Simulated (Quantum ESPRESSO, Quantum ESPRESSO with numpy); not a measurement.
# Band extrema and thermoelectric coefficients of NaTlCl2 (invented, CuAu-ordered zincblende type), part 8 of 8

How do electrons and holes move in NaTlCl2 (invented, CuAu-ordered zincblende type)? Find the band edges, their curvature and the transport coefficients against doping.

Quantum ESPRESSO 7.5; DFT LDA, scalar-relativistic, plane waves, GBRV ultrasoft pseudopotentials.

So far. Step 6 (Bands along a path): On this path the gap is indirect, 2.91 eV, with the valence top at A and the conduction bottom at Z. The least direct gap is 3.38 eV. Step 9 (Effective masses): The refined gap is 2.909 eV, within a few meV of the value on the ground-state mesh. Spin–orbit coupling is left out, and with these heavy atoms it can move the edges and change the masses.

## Step 10: Boltzmann transport at constant relaxation time (continued)

Rigid bands, constant relaxation time; rows that the mesh does not resolve are left out; y agrees with x. Transport, by row, the first 40 of 48 rows:

| T (K) | doping (cm^-3, + holes) | mu - E_VBM (eV) | S x (uV/K) | S z (uV/K) | sigma/tau x (1/(Ω m s)) | sigma/tau z (1/(Ω m s)) | kappa_e/tau x (W/(m K s)) | kappa_e/tau z (W/(m K s)) | S² sigma/tau x (W/(m K² s)) | S² sigma/tau z (W/(m K² s)) | R_H, B along z (cm³/C) | Lorenz number (1e-8 V²/K²) | conductivity mass (m_e) | minority/majority carriers | mean S with tau ~ 1/DOS (uV/K) |
| --- | --- | --- | --- | --- | --- | --- | --- | --- | --- | --- | --- | --- | --- | --- | --- |
| 300 | -1.00e21 | 3.279 | -55.5 | -66 | 3.09e19 | 3.36e19 | 2.38e14 | 2.41e14 | 9.52e10 | 1.47e11 | -0.00778 | 2.5 | 0.886 | 3.30e-57 | 23.8 |
| 300 | -3.00e20 | 3.175 | -56.2 | -74.3 | 1.40e19 | 1.18e19 | 1.12e14 | 1.04e14 | 4.43e10 | 6.50e10 | -0.0225 | 2.75 | 0.637 | 6.10e-55 | 37.2 |
| 300 | -1.00e20 | 3.058 | -71.4 | -68.5 | 5.60e18 | 4.49e18 | 3.92e13 | 3.26e13 | 2.85e10 | 2.11e10 | -0.0626 | 2.36 | 0.539 | 1.70e-52 | -36.8 |
| 300 | -3.00e19 | 2.97 | -134.4 | -130.4 | 1.73e18 | 1.46e18 | 1.08e13 | 8.96e12 | 3.12e10 | 2.48e10 | -0.208 | 2.08 | 0.516 | 1.70e-50 | -96.3 |
| 300 | -1.00e19 | 2.923 | -213.1 | -209.8 | 5.83e17 | 4.98e17 | 3.43e12 | 2.85e12 | 2.65e10 | 2.19e10 | -0.625 | 1.95 | 0.508 | 3.20e-49 | -168.8 |
| 300 | -3.00e18 | 2.885 | -310.5 | -307.5 | 1.76e17 | 1.51e17 | 1.00e12 | 8.34e11 | 1.69e10 | 1.42e10 | -2.08 | 1.89 | 0.505 | 4.70e-48 | -262.6 |
| 300 | -1.00e18 | 2.854 | -403.2 | -400.4 | 5.86e16 | 5.03e16 | 3.32e11 | 2.76e11 | 9.53e9 | 8.07e9 | -6.25 | 1.87 | 0.505 | 4.60e-47 | -354.1 |
| 300 | -1.00e17 | 2.794 | -600.7 | -598 | 5.86e15 | 5.04e15 | 3.31e10 | 2.75e10 | 2.12e9 | 1.80e9 | -62.5 | 1.86 | 0.504 | 4.70e-45 | -551 |
| 300 | 1.00e17 | 0.1552 | 731.8 | 725.8 | 1.71e15 | 2.50e15 | 9.53e9 | 1.28e10 | 9.18e8 | 1.32e9 | 62.2 | 1.79 | 1.43 | 4.70e-45 | 676.3 |
| 300 | 1.00e18 | 0.0954 | 533.5 | 527.6 | 1.71e16 | 2.50e16 | 9.54e10 | 1.28e11 | 4.88e9 | 6.95e9 | 6.22 | 1.79 | 1.43 | 4.70e-47 | 478.2 |
| 300 | 3.00e18 | 0.0666 | 439.3 | 433.3 | 5.14e16 | 7.48e16 | 2.87e11 | 3.84e11 | 9.91e9 | 1.40e10 | 2.07 | 1.8 | 1.43 | 5.10e-48 | 384.1 |
| 300 | 1.00e19 | 0.034 | 337.1 | 330.9 | 1.71e17 | 2.48e17 | 9.60e11 | 1.28e12 | 1.94e10 | 2.72e10 | 0.622 | 1.81 | 1.43 | 4.40e-49 | 282.5 |
| 300 | 3.00e19 | 0.0014 | 246.7 | 240.1 | 5.08e17 | 7.34e17 | 2.91e12 | 3.88e12 | 3.09e10 | 4.23e10 | 0.207 | 1.85 | 1.45 | 4.10e-50 | 193.4 |
| 300 | 1.00e20 | -0.0436 | 156.5 | 148.6 | 1.64e18 | 2.34e18 | 1.00e13 | 1.30e13 | 4.03e10 | 5.16e10 | 0.0621 | 1.96 | 1.5 | 2.20e-51 | 106 |
| 300 | 3.00e20 | -0.1055 | 92.6 | 81.3 | 4.58e18 | 6.14e18 | 3.06e13 | 3.75e13 | 3.93e10 | 4.06e10 | 0.0205 | 2.15 | 1.66 | 6.60e-53 | 43.3 |
| 300 | 1.00e21 | -0.2093 | 59.4 | 37.1 | 1.23e19 | 1.34e19 | 9.57e13 | 9.48e13 | 4.34e10 | 1.84e10 | 0.00589 | 2.51 | 2.23 | 3.60e-55 | -13 |
| 600 | -1.00e21 | 3.25 | -106.2 | -112.9 | 2.90e19 | 3.01e19 | 4.56e14 | 3.96e14 | 3.28e11 | 3.83e11 | -0.00797 | 2.47 | 0.959 | 6.80e-29 | 36.8 |
| 600 | -3.00e20 | 3.133 | -121.1 | -141.4 | 1.23e19 | 1.10e19 | 2.10e14 | 1.94e14 | 1.80e11 | 2.19e11 | -0.0243 | 2.88 | 0.715 | 2.20e-27 | 0.8 |
| 600 | -1.00e20 | 3.027 | -153.6 | -163.8 | 4.98e18 | 4.17e18 | 7.86e13 | 7.48e13 | 1.17e11 | 1.12e11 | -0.0668 | 2.74 | 0.599 | 5.10e-26 | -71.2 |
| 600 | -3.00e19 | 2.932 | -228.3 | -232 | 1.60e18 | 1.34e18 | 2.28e13 | 2.14e13 | 8.35e10 | 7.21e10 | -0.216 | 2.46 | 0.558 | 1.10e-24 | -158.5 |
| 600 | -1.00e19 | 2.864 | -314.1 | -316.2 | 5.43e17 | 4.56e17 | 7.44e12 | 6.92e12 | 5.36e10 | 4.56e10 | -0.644 | 2.36 | 0.548 | 1.20e-23 | -246.2 |
| 600 | -3.00e18 | 2.797 | -414.7 | -416.3 | 1.64e17 | 1.38e17 | 2.21e12 | 2.05e12 | 2.82e10 | 2.39e10 | -2.14 | 2.32 | 0.544 | 1.40e-22 | -347.1 |
| 600 | -1.00e18 | 2.739 | -508.5 | -509.9 | 5.47e16 | 4.61e16 | 7.35e11 | 6.81e11 | 1.42e10 | 1.20e10 | -6.42 | 2.3 | 0.543 | 1.30e-21 | -440.9 |
| 600 | -1.00e17 | 2.62 | -706.5 | -707.9 | 5.48e15 | 4.61e15 | 7.34e10 | 6.80e10 | 2.73e9 | 2.31e9 | -64.2 | 2.3 | 0.543 | 1.30e-19 | -638.9 |
| 600 | 1.00e17 | 0.3726 | 841.8 | 819.7 | 1.46e15 | 1.93e15 | 1.81e10 | 1.83e10 | 1.04e9 | 1.30e9 | 62.8 | 1.87 | 1.74 | 1.30e-19 | 763.4 |
| 600 | 1.00e18 | 0.2535 | 643.5 | 621.4 | 1.46e16 | 1.93e16 | 1.81e11 | 1.83e11 | 6.07e9 | 7.46e9 | 6.28 | 1.87 | 1.74 | 1.30e-21 | 565 |
| 600 | 3.00e18 | 0.1964 | 549 | 526.9 | 4.39e16 | 5.78e16 | 5.44e11 | 5.48e11 | 1.32e10 | 1.61e10 | 2.09 | 1.87 | 1.74 | 1.50e-22 | 470.5 |
| 600 | 1.00e19 | 0.1334 | 446 | 423.7 | 1.46e17 | 1.92e17 | 1.81e12 | 1.82e12 | 2.90e10 | 3.45e10 | 0.628 | 1.88 | 1.75 | 1.30e-23 | 367.4 |
| 600 | 3.00e19 | 0.0743 | 353.3 | 330.6 | 4.35e17 | 5.68e17 | 5.44e12 | 5.45e12 | 5.43e10 | 6.21e10 | 0.209 | 1.89 | 1.76 | 1.40e-24 | 274.3 |
| 600 | 1.00e20 | 0.0046 | 256.5 | 232.2 | 1.41e18 | 1.81e18 | 1.81e13 | 1.79e13 | 9.29e10 | 9.77e10 | 0.0626 | 1.94 | 1.82 | 1.10e-25 | 175.7 |
| 600 | 3.00e20 | -0.0706 | 179.8 | 151.7 | 3.96e18 | 4.81e18 | 5.30e13 | 5.08e13 | 1.28e11 | 1.11e11 | 0.0206 | 2.06 | 1.99 | 8.40e-27 | 93.2 |
| 600 | 1.00e21 | -0.1744 | 122.6 | 87.6 | 1.09e19 | 1.13e19 | 1.50e14 | 1.36e14 | 1.64e11 | 8.64e10 | 0.00573 | 2.2 | 2.55 | 3.40e-28 | 18.6 |
| 900 | -1.00e21 | 3.211 | -147.3 | -145.2 | 2.70e19 | 2.66e19 | 5.80e14 | 4.54e14 | 5.86e11 | 5.62e11 | -0.00808 | 2.22 | 1.05 | 3.40e-19 | 12.1 |
| 900 | -3.00e20 | 3.075 | -187.2 | -198.7 | 1.04e19 | 9.58e18 | 2.58e14 | 2.15e14 | 3.66e11 | 3.79e11 | -0.0261 | 2.66 | 0.833 | 6.40e-18 | -44.2 |
| 900 | -1.00e20 | 2.964 | -241.2 | -253.6 | 4.03e18 | 3.56e18 | 1.01e14 | 8.88e13 | 2.34e11 | 2.29e11 | -0.0746 | 2.78 | 0.728 | 8.10e-17 | -119.9 |
| 900 | -3.00e19 | 2.855 | -325 | -335.9 | 1.29e18 | 1.13e18 | 3.19e13 | 2.87e13 | 1.37e11 | 1.27e11 | -0.242 | 2.77 | 0.683 | 1.10e-15 | -213.9 |
| 900 | -1.00e19 | 2.765 | -413.2 | -423.5 | 4.40e17 | 3.83e17 | 1.08e13 | 9.73e12 | 7.52e10 | 6.86e10 | -0.72 | 2.75 | 0.669 | 1.10e-14 | -305.2 |
| 900 | -3.00e18 | 2.67 | -514.7 | -524.7 | 1.33e17 | 1.16e17 | 3.25e12 | 2.93e12 | 3.52e10 | 3.18e10 | -2.39 | 2.74 | 0.665 | 1.20e-13 | -407.6 |
| 900 | -1.00e18 | 2.584 | -608.7 | -618.6 | 4.44e16 | 3.86e16 | 1.08e12 | 9.80e11 | 1.65e10 | 1.48e10 | -7.17 | 2.74 | 0.663 | 1.10e-12 | -501.9 |
| 900 | -1.00e17 | 2.405 | -806.8 | -816.7 | 4.45e15 | 3.86e15 | 1.08e11 | 9.81e10 | 2.90e9 | 2.58e9 | -71.7 | 2.74 | 0.663 | 1.10e-10 | -700.2 |

Mean of the diagonal. Seebeck coefficient against p-type doping:

| p-type doping (cm^-3) | 300 K (μV/K) | 600 K (μV/K) | 900 K (μV/K) |
| --- | --- | --- | --- |
| 1.0e17 | 730 | 834 | 910 |
| 1.0e18 | 532 | 636 | 711 |
| 3.0e18 | 437 | 542 | 616 |
| 1.0e19 | 335 | 438 | 513 |
| 3.0e19 | 244 | 346 | 420 |
| 1.0e20 | 154 | 248 | 319 |
| 3.0e20 | 88.8 | 170 | 234 |
| 1.0e21 | 52 | 111 | 155 |

The density of states has structure finer than the step of the table below, so its rows give means over 0.2 eV, whole bins alone (the curve runs from -1.5 to 4.4 eV). Peaks (eV: height): -0.48: 4.52, -0.32: 7.36, 3.72: 4.25, 4.24: 3.60.

Density of states against energy, zero at the valence-band maximum; means over each step:

| energy (eV) | density of states (states/eV/cell) |
| --- | --- |
| -1.4 | 0 |
| -1.2 | 0.0331 |
| -1.0 | 0.159 |
| -0.8 | 0.616 |
| -0.6 | 2.82 |
| -0.4 | 4.72 |
| -0.2 | 1.50 |
| 0.0 | 0.163 |
| 0.2 | 0 |
| 0.4 | 0 |
| 0.6 | 0 |
| 0.8 | 0 |
| 1.0 | 0 |
| 1.2 | 0 |
| 1.4 | 0 |
| 1.6 | 0 |
| 1.8 | 0 |
| 2.0 | 0 |
| 2.2 | 0 |
| 2.4 | 0 |
| 2.6 | 0 |
| 2.8 | 5.0e-5 |
| 3.0 | 0.0934 |
| 3.2 | 0.645 |
| 3.4 | 3.27 |
| 3.6 | 3.53 |
| 3.8 | 3.24 |
| 4.0 | 1.46 |
| 4.2 | 2.68 |

Settings: bands on 14×14×10 points, 1379 star functions (5 a point), sums on 81×81×55; no shift of the gap.

The thermal density-of-states mass of electrons, 0.49 mₑ, agrees with 0.48 mₑ from the curvature and the valley count.

## Step 11: Summary of results

- gap: 2.909 eV, indirect
- valence-band maximum: A
- conduction-band minimum: Z
- electron masses (mₑ): 0.465, 0.465, 0.522
- hole masses (mₑ): 0.971, 1.51, 1.51
- Seebeck coefficient at 300 K, n-type 1e19 cm⁻³ (x, y, z): -213, -213, -210 µV/K
- Seebeck coefficient at 300 K, p-type 1e19 cm⁻³ (x, y, z): 337, 337, 331 µV/K

NaTlCl2 (invented, CuAu-ordered zincblende type) has an indirect gap of 2.91 eV at this level, from A to Z, with conductivity masses of 0.48 mₑ (from the curvature) for electrons and 1.3 mₑ for holes. The conduction valley is nearly isotropic. At 1e20 cm⁻³ and 300 K the power factor over τ is larger for holes, by a factor of 1.7; equal relaxation times are assumed, which favours heavy bands. Between 1e17 and 1e18 cm⁻³ the Seebeck coefficient of holes falls by 198 µV/K, the (k/e) ln 10 = 198 µV/K a decade of a non-degenerate gas. The Lorenz number goes from 1.79 there (1.86 for one parabolic band at constant τ) to 2.51 at 1e21 cm⁻³, near the degenerate limit of 2.44, in 1e-8 V²/K². Semilocal functionals usually give gaps that are too small, and light masses that are too light along with them. Spin–orbit coupling is left out, which can shift and split bands of the heavier elements. The structure was built on a prototype and is not known to exist; its stability against other structures was not tested.

Measured cost of this study's runs, whether or not they are used above (Quantum ESPRESSO's pw.x, LDA, NaTlCl2, 4 atoms, cutoff 45 Ry), all on 4 MPI ranks of Intel Xeon Platinum 8375C at 2.90GHz (Ice Lake), shared host:

| run | k-mesh | dense mesh | runs | wall time |
| --- | --- | --- | --- | --- |
| SCF | 4×4×4 | – | 1 | 14 s |
| cell relaxation | 6×6×4 | – | 1 | 4.2 min |
| SCF | 6×6×4 | – | 1 | 23 s |
| states at fixed density | 14×14×10 | 14×14×10 | 1 | 84 s |
| bands at fixed density | – | – | 4 | 9.6 to 96 s each |

Each time is that of one step. Some steps read the files of earlier runs, which need not all be listed here.

[Hosts, paths, dates, database ids (printed as entryN), source tags and the programs' standing remarks are cut or masked in the printed files.]
